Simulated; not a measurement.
# SiC/BP/Cd: a contact from a semiconductor to a metal, part 4 of 6

Is SiC/BP/Cd a contact for electrons or for holes? The semiconductor is SiC zinc blende(111), undoped, with its far face capped by hydrogen, and the metal is Cd hcp(0001), with BP zinc blende(111) between them (whole bilayers). After relaxation the nearest pair at the metal is Cd–B at 2.79 Å, at a slant. The common net has a side of 3.097 Å, which strains the semiconductor by +0.0 %, the layer between by -3.7 % and the metal by +2.2 %, against typed lattice constants near PBE's. The first steps treat the bulk crystals alone.

PBE DFT, plane waves, PAW files (the session's first sound run).

So far, transmission at the Fermi level (a spin, zone mean): step 5 (T(E) from the semiconductor into the metal, atomic planes …) 0.00196. Also channels of the lower lead: step 5 0.0278.

### 6. The contact's transmission, atomic planes in the barrier 6, gap between the electrodes 10.38 Å

Level of this step: PBE DFT, plane waves, PAW files; ballistic transmission by layer matching between semi-infinite leads.

System of this step: SiC/BP/Cd. The cell holds 33 atoms: 7 C, 7 Si, 3 P, 3 B, 12 Cd and 1 H. Cell: a = 3.097 Å, b = 3.097 Å, c = 72.236 Å, α = 90.0°, β = 90.0°, γ = 120.0°. Regions: left electrode, 14 atoms (7 C and 7 Si); barrier, 6 atoms (3 P and 3 B); right electrode, 12 atoms (12 Cd). Vacuum lies along c.

A thicker layer between them.

input.yaml

```yaml
crystal:
  lattice:
    - [3.097, 0.0, 0.0]
    - [-1.5485, 2.6820806755, 0.0]
    - [0.0, 0.0, 72.2358036119]
  atoms:
    - { symbol: C, position: [0.66666667, 0.33333333, 0.1121327596] }
    - { symbol: Si, position: [0.0, 0.0, 0.1208833971] }
    - { symbol: C, position: [0.0, 0.0, 0.1471385642] }
    - { symbol: Si, position: [0.33333333, 0.66666667, 0.1558892018] }
    - { symbol: C, position: [0.33333333, 0.66666667, 0.1821443689] }
    - { symbol: Si, position: [0.66666667, 0.33333333, 0.1908950065] }
    - { symbol: C, position: [0.66666667, 0.33333333, 0.2171501736] }
    - { symbol: Si, position: [0.0, 0.0, 0.2259008111] }
    - { symbol: C, position: [0.0, 0.0, 0.2521559782] }
    - { symbol: Si, position: [0.33333333, 0.66666667, 0.2609066158] }
    - { symbol: C, position: [0.33333333, 0.66666667, 0.2871617829] }
    - { symbol: Si, position: [0.66666667, 0.33333333, 0.2959124204] }
    - { symbol: C, position: [0.66666667, 0.33333333, 0.3224163291] }
    - { symbol: Si, position: [0.0, 0.0, 0.3306744891] }
    - { symbol: P, position: [0.0, 0.0, 0.3624554269] }
    - { symbol: B, position: [0.33333333, 0.66666667, 0.371845738] }
    - { symbol: P, position: [0.33333333, 0.66666667, 0.3991507459] }
    - { symbol: B, position: [0.66666667, 0.33333333, 0.4084665746] }
    - { symbol: P, position: [0.66666667, 0.33333333, 0.4358898975] }
    - { symbol: B, position: [0.0, 0.0, 0.4447526751] }
    - { symbol: Cd, position: [0.33333333, 0.66666667, 0.4743273362] }
    - { symbol: Cd, position: [0.66666667, 0.33333333, 0.5099547911] }
    - { symbol: Cd, position: [0.33333333, 0.66666667, 0.5454074764] }
    - { symbol: Cd, position: [0.66666667, 0.33333333, 0.5851505508] }
    - { symbol: Cd, position: [0.33333333, 0.66666667, 0.6248936252] }
    - { symbol: Cd, position: [0.66666667, 0.33333333, 0.6646366996] }
    - { symbol: Cd, position: [0.33333333, 0.66666667, 0.704379774] }
    - { symbol: Cd, position: [0.66666667, 0.33333333, 0.7441228484] }
    - { symbol: Cd, position: [0.33333333, 0.66666667, 0.7838659228] }
    - { symbol: Cd, position: [0.66666667, 0.33333333, 0.8236089972] }
    - { symbol: Cd, position: [0.33333333, 0.66666667, 0.8633520716] }
    - { symbol: Cd, position: [0.66666667, 0.33333333, 0.903095146] }
    - { symbol: H, position: [0.66666667, 0.33333333, 0.096904854] }
kpoints:
  mp_grid: { grid: [12, 12, 1] }
scf:
  occupations: { method: fermi_dirac, width: 0.1 }
  max_iter: 150
hamiltonian:
  xc: pbe
efield:
  axis: 3
  dipole_correction: true
output:
  transmission:
    kmesh: [18, 18]
    e_range: [-2.5, 2.5]
    de: 0.05
    leads: [[5, 7], [26, 28]]
  dos: { projected: true, e_range: [-6, 5], de: 0.05 }
  write_potential: true
  write_density: true
  volumetric_format: npy
```

Started as:

```
dft run input.yaml --threads 4 --pin off --max-ram 16384MiB --backend cpu --events-out ev --progress --plain --runs-dir out
```

Numbers of over 12 decimals in the logs are rounded to 6 here.

The log of the run:

```text
[...]
Crystal: 33 atoms, lattice volume = 600.020 Å³
Basis set: ecut = 420 eV, 11677 PW (Γ)
Bands: 194, of which v1, the nominal top of the filled ones, is band 161 counted from 1 (160 counted from 0)
Symmetry: 6 space group operations
[...]
k-points: 19 of 144 (time reversal used)
[...]
SCF iter   1: F=—  HF=-108015.308158 eV  |F-HF|=—  |Δ(HF+E_count)|=         —  Δρ=2.92e-3  dr2=3.91e0  ethr=1.77e-3  p=-0.041 e·Å  D=-1.25e-2 V/Å  ΔV_dip=0.90 eV  dr2_dipole=3.63e0  V_vac-E_F(+/−)=3.52/2.68 eV  ⟨swp⟩=8.7  Hψ=16742  notcnv=0  defer=140
[...]
SCF iter  13: F=-108015.165312 eV  HF=-108015.165312 eV  |F-HF|=4.38e-8  |Δ(HF+E_count)|=   2.35e-8  Δρ=1.54e-6  dr2=6.37e-8  ethr=3.12e-11  p=-0.047 e·Å  D=-1.42e-2 V/Å  ΔV_dip=1.03 eV  dr2_dipole=6.62e-9  V_vac-E_F(+/−)=3.76/2.79 eV  ⟨swp⟩=13.0  Hψ=16976  notcnv=0
[...]
SCF 1 converged in 13 iterations: F = -108015.165312 eV  dr2 = 6.37e-8
[...]
transmission: 224 of 2220 steps passed
transmission: 444 of 2220 steps passed
[...]
transmission: 2220 of 2220 steps passed
[...]
SCF converged after 13 iterations
Free energy (F): -108015.165312 eV
[...]
Internal energy: -108014.998264 eV  (E = F + TS)
E sigma→0 (E₀):  -108015.081788 eV
Entropy (-TS):   -0.167048 eV (-5.062 meV/atom)
Fermi energy:    9.510972 eV
Dipole field:    D = -0.014174 V/Å  (p = -0.047000 e·Å, saw-weighted, corrected)
Work function:   Φ+ = 3.7574 eV (in doubt: plateau slope 4.3e-1 eV/Å)   Φ− = 2.7958 eV
[...]
--- Band table (eV; the first three rows and the last of 19) ---
  k-point 0: bands = [... 157 lower, 8.1814, 8.1814, 8.2386, 8.9184, 8.9184, 8.9726, 9.9280, 10.8745, ... 29 higher]
  k-point 1: bands = [... 157 lower, 7.9264, 8.0601, 8.2150, 8.4129, 8.7194, 9.1276, 10.0759, 11.0144, ... 29 higher]
  k-point 2: bands = [... 157 lower, 7.5443, 7.8318, 8.1675, 8.2206, 8.7428, 9.5574, 10.4893, 11.3863, ... 29 higher]
  k-point 18: bands = [... 157 lower, 9.8329, 9.9464, 10.0057, 10.0060, 10.1430, 10.3097, 10.3553, 10.4243, ... 29 higher]
--- Transmission ---
  basis      : 73 plane waves across, 60 finite elements along
  points     : 37, standing for a mesh of 18 x 18
[...]
channels       : 9.259259e-3 a spin
[...]
slowest decay  : 0.0383 /Å at (0.4444, 0.0000)
[...]
channels       : 7.561728e-1 a spin
[...]
slowest decay  : 0.0322 /Å at (0.2778, 0.1667)
  junction   : crystal 0 to crystal 1, 16.95 to 49.45 Å
    transmission   : 5.762054e-4 a spin
[...]
```

It took 4.5 min on 4 threads of Arm Neoverse V1, shared host; peak memory 3.9 GiB; 18 min of CPU time.

This step gave:

| Quantity | Value |
| --- | --- |
| free energy | -108015.1653 eV |
| Fermi energy | 9.511 eV |
| transmission at the Fermi level (a spin, zone mean) | 5.76e-4 |
| channels of the lower lead | 0.009259 |
| potential step in the lower lead | 123.4 meV |
| potential step in the upper lead | 8.3 meV |

One spin. Table of transmission, zone mean by energy, zero at the Fermi level:

energy (eV), transmission, zone mean and a bar:
```
   -2.400      0.179 ###################
   -2.200      0.081 #########
   -2.000      0.048 #####
   -1.800      0.030 ###
   -1.600      0.017 ##
   -1.400      0.000 
   -1.200      0.000 
   -1.000      0.000 
   -0.800      0.000 
   -0.600      0.000 
   -0.400      0.000 
   -0.200      0.000 
    0.000      0.001 
    0.200      0.005 #
    0.400      0.008 #
    0.600      0.014 ##
    0.800      0.040 ####
    1.000      0.055 ######
    1.200      0.078 ########
    1.400      0.123 #############
    1.600      0.107 ###########
    1.800      0.151 ################
    2.000      0.255 ###########################
    2.200      0.273 #############################
    2.400      0.283 ##############################
```

One spin. The open channels, zone mean by energy, zero at the Fermi level:

```
energy (eV)  lower lead  upper lead
      -2.50        1.05       0.707
      -2.35       0.824       0.762
      -2.25       0.713       0.744
      -2.10       0.583       0.790
      -1.95       0.435       0.753
      -1.80       0.306       0.781
      -1.70       0.213       0.818
      -1.55      0.0648       0.799
      -1.40           0       0.762
      -1.30           0       0.781
      -1.15           0       0.836
      -1.00           0       0.762
      -0.90           0       0.744
      -0.75           0       0.781
      -0.60           0       0.762
      -0.45           0       0.651
      -0.35           0       0.614
      -0.20           0       0.664
      -0.05     0.00926       0.719
       0.00     0.00926       0.756
       0.05      0.0278       0.793
       0.20      0.0648       0.904
       0.35      0.0648       0.948
       0.45       0.120       0.985
       0.60       0.139       0.855
       0.75       0.176        1.04
       0.90       0.213        1.11
       1.00       0.306        1.06
       1.15       0.306        1.11
       1.30       0.343        1.13
       1.40       0.361        1.17
       1.55       0.472        1.24
       1.70       0.528        1.28
       1.80       0.528        1.30
       1.95       0.602        1.27
       2.10       0.639        1.18
       2.25       0.639        1.29
       2.35       0.769        1.33
       2.50       0.861        1.38
```

Transmission over k1 and k2. At 0.0000 eV from the Fermi level.

Ten even steps from '_' (0.0000) to '@' (0.0622):
```
____________________________________
____________________________________
____________________________________
____________________________________
____________________________________
____________________________________
____________________________________
____________________________________
@@__________________________________
____________________________________
____________________________________
____________________________________
____________________________________
____________________________________
____________________________________
____________________________________
____________________________________
@@________________@@________________
```
Columns: k1 (b1) from -0.5 to 0.444; rows upwards: k2 (b2) from -0.5 to 0.444.

Projected DOS an atom over height of the atomic layer and energy from the Fermi level. Layers: H C Si C Si C Si C Si C Si C Si C Si P B P B P B Cd Cd Cd Cd Cd Cd Cd Cd Cd Cd Cd Cd; projections on atoms miss part of the total, and the computed bands can run out at the top of the range; a column is the mean of 3 neighbouring layers, the last of those left over.

Ten even steps from '0' (0.000 states/eV) to '9' (0.645 states/eV), each cell a mean:
```
43445550000
34545760000
44435550000
34546640000
22235541000
12224531111
01112212111
01112212212
00002112222
00001012222
00000011111
00000021222
00000132222
23110243333
36441353333
48572563344
59694653444
59796773333
49796872333
59698762343
46577873332
55566542222
```
Columns: height of the atomic layer (Å) from 7.94 to 62.4 (not evenly spaced); rows upwards: energy from the Fermi level (eV) from -6 to 5.

The semiconductor's channels close between -1.50 and -0.10 eV. In the worse lead the potential repeats within 123 meV, which the program flags as too much for a lead, so a field runs through the lead, as a polar stacking gives, or the lead is short. At one or more of this run's solves the program warned of density in the dipole ramp over its bound, where dipole, forces and levels can be off.

### 7. T(E) from the semiconductor into the metal, atomic planes in the barrier 8, gap between the electrodes 13.03 Å

System of this step: SiC/BP/Cd. The cell holds 35 atoms: 7 C, 7 Si, 4 P, 4 B, 12 Cd and 1 H. Cell: a = 3.097 Å, b = 3.097 Å, c = 74.890 Å, α = 90.0°, β = 90.0°, γ = 120.0°. Regions: left electrode, 14 atoms (7 C and 7 Si); barrier, 8 atoms (4 P and 4 B); right electrode, 12 atoms (12 Cd). Vacuum lies along c.

A thicker layer between them.

input.yaml

```yaml
crystal:
  lattice:
    - [3.097, 0.0, 0.0]
    - [-1.5485, 2.6820806755, 0.0]
    - [0.0, 0.0, 74.8896857531]
  atoms:
    - { symbol: C, position: [0.66666667, 0.33333333, 0.1081590865] }
    - { symbol: Si, position: [0.0, 0.0, 0.1165996258] }
    - { symbol: C, position: [0.0, 0.0, 0.1419243828] }
    - { symbol: Si, position: [0.33333333, 0.66666667, 0.1503649221] }
    - { symbol: C, position: [0.33333333, 0.66666667, 0.1756896792] }
    - { symbol: Si, position: [0.66666667, 0.33333333, 0.1841302184] }
    - { symbol: C, position: [0.66666667, 0.33333333, 0.2094549755] }
    - { symbol: Si, position: [0.0, 0.0, 0.2178955148] }
    - { symbol: C, position: [0.0, 0.0, 0.2432202718] }
    - { symbol: Si, position: [0.33333333, 0.66666667, 0.2516608111] }
    - { symbol: C, position: [0.33333333, 0.66666667, 0.2769855681] }
    - { symbol: Si, position: [0.66666667, 0.33333333, 0.2854261074] }
    - { symbol: C, position: [0.66666667, 0.33333333, 0.3109907913] }
    - { symbol: Si, position: [0.0, 0.0, 0.318956305] }
    - { symbol: P, position: [0.0, 0.0, 0.3496110148] }
    - { symbol: B, position: [0.33333333, 0.66666667, 0.3586685594] }
    - { symbol: P, position: [0.33333333, 0.66666667, 0.3850059538] }
    - { symbol: B, position: [0.66666667, 0.33333333, 0.3939916554] }
    - { symbol: P, position: [0.66666667, 0.33333333, 0.4204431721] }
    - { symbol: B, position: [0.0, 0.0, 0.4294288737] }
    - { symbol: P, position: [0.0, 0.0, 0.4558803903] }
    - { symbol: B, position: [0.33333333, 0.66666667, 0.4644290958] }
    - { symbol: Cd, position: [0.66666667, 0.33333333, 0.4929557131] }
    - { symbol: Cd, position: [0.0, 0.0, 0.5273206302] }
    - { symbol: Cd, position: [0.66666667, 0.33333333, 0.5615169709] }
    - { symbol: Cd, position: [0.0, 0.0, 0.5998516613] }
    - { symbol: Cd, position: [0.66666667, 0.33333333, 0.6381863517] }
    - { symbol: Cd, position: [0.0, 0.0, 0.6765210421] }
    - { symbol: Cd, position: [0.66666667, 0.33333333, 0.7148557325] }
    - { symbol: Cd, position: [0.0, 0.0, 0.7531904229] }
    - { symbol: Cd, position: [0.66666667, 0.33333333, 0.7915251133] }
    - { symbol: Cd, position: [0.0, 0.0, 0.8298598037] }
    - { symbol: Cd, position: [0.66666667, 0.33333333, 0.8681944941] }
    - { symbol: Cd, position: [0.0, 0.0, 0.9065291845] }
    - { symbol: H, position: [0.66666667, 0.33333333, 0.0934708155] }
kpoints:
  mp_grid: { grid: [12, 12, 1] }
scf:
  occupations: { method: fermi_dirac, width: 0.1 }
  max_iter: 150
hamiltonian:
  xc: pbe
efield:
  axis: 3
  dipole_correction: true
output:
  transmission:
    kmesh: [18, 18]
    e_range: [-2.5, 2.5]
    de: 0.05
    leads: [[5, 7], [28, 30]]
  dos: { projected: true, e_range: [-6, 5], de: 0.05 }
  write_potential: true
  write_density: true
  volumetric_format: npy
```

The log of the run:

```text
[...]
Crystal: 35 atoms, lattice volume = 622.064 Å³
Basis set: ecut = 420 eV, 12107 PW (Γ)
Bands: 200, of which v1, the nominal top of the filled ones, is band 165 counted from 1 (164 counted from 0)
Symmetry: 6 space group operations
[...]
k-points: 19 of 144 (time reversal used)
[...]
points     : 37, standing for a mesh of 18 x 18
[...]
channels       : 9.259259e-3 a spin
[...]
slowest decay  : 0.0542 /Å at (0.4444, 0.0000)
[...]
channels       : 7.561728e-1 a spin
[...]
slowest decay  : 0.0324 /Å at (0.2778, 0.1667)
  junction   : crystal 0 to crystal 1, 16.95 to 52.10 Å
    transmission   : 2.018610e-4 a spin
[...]
[key lines of the parts left out:]
SCF converged after 16 iterations
Free energy (F): -108927.496856 eV
Fermi energy:    9.544575 eV
Dipole field:    D = -0.013505 V/Å  (p = -0.046427 e·Å, saw-weighted, corrected)
Work function:   Φ+ = 3.7450 eV (in doubt: plateau slope 5.1e-1 eV/Å)   Φ− = 2.8064 eV (in doubt: plateau slope 1.0e-2 eV/Å)
```

Wall time 4.8 min (4 threads); peak memory 4.1 GiB.

The semiconductor's channels close between -1.50 and -0.05 eV. In the worse lead the potential repeats within 120 meV, which the program flags as too much for a lead, so a field runs through the lead, as a polar stacking gives, or the lead is short. At one or more of this run's solves the program warned of density in the dipole ramp over its bound, where dipole, forces and levels can be off.

### 8. Comparing the runs

Times are for 4 threads of Arm Neoverse V1, shared host. Results by setting:

```
no.  gap between the electrodes (Å)  potential step in the lower lead (meV)     time  memory (GiB)
  1                            7.72                                   122.8  3.9 min           3.7
  2                           10.38                                   123.4  4.5 min           3.9
  3                           13.03                                   119.8  4.8 min           4.1
```

The runs together. Table of transmission, zone mean by energy, zero at the Fermi level:

```
energy (eV)     7.72    10.38    13.03
      -2.50    0.165    0.182    0.268
      -2.35    0.102    0.146    0.142
      -2.25   0.0863   0.0957    0.133
      -2.10   0.0645   0.0640   0.0887
      -1.95   0.0448   0.0366   0.0421
      -1.80   0.0282   0.0298   0.0322
      -1.70   0.0287   0.0360   0.0176
      -1.55  0.00520   0.0101   0.0129
      -1.40        0        0        0
      -1.30        0        0        0
      -1.15        0        0        0
      -1.00        0        0        0
      -0.90        0        0        0
      -0.75        0        0        0
      -0.60        0        0        0
      -0.45        0        0        0
      -0.35        0        0        0
      -0.20        0        0        0
      -0.05  0.00179   4.4e-4   1.3e-4
       0.00  0.00196   5.8e-4   2.0e-4
       0.05  0.00374  0.00109   3.4e-4
       0.20   0.0146  0.00484  0.00184
       0.35   0.0167  0.00691  0.00323
       0.45   0.0209  0.00932  0.00475
       0.60   0.0326   0.0143  0.00841
       0.75   0.0580   0.0332   0.0213
       0.90   0.0690   0.0473   0.0402
       1.00   0.0777   0.0553   0.0593
       1.15   0.0842   0.0775   0.0615
       1.30    0.122    0.101   0.0823
       1.40    0.125    0.123   0.0608
       1.55    0.169    0.102   0.0899
       1.70    0.195    0.151    0.139
       1.80    0.205    0.151    0.182
       1.95    0.273    0.225    0.241
       2.10    0.263    0.239    0.267
       2.25    0.308    0.261    0.325
       2.35    0.385    0.245    0.374
       2.50    0.421    0.367    0.443
```

(Continued in part 5 of 6.)

[Logs are printed without paths, hosts, clocks, repeated set-up lines and the standing remarks that a program may print on its own settings, such as how far it seeks lower states.]

[Hosts, paths, dates, database ids (printed as entryN), source tags and the programs' standing remarks are cut or masked in the printed files.]
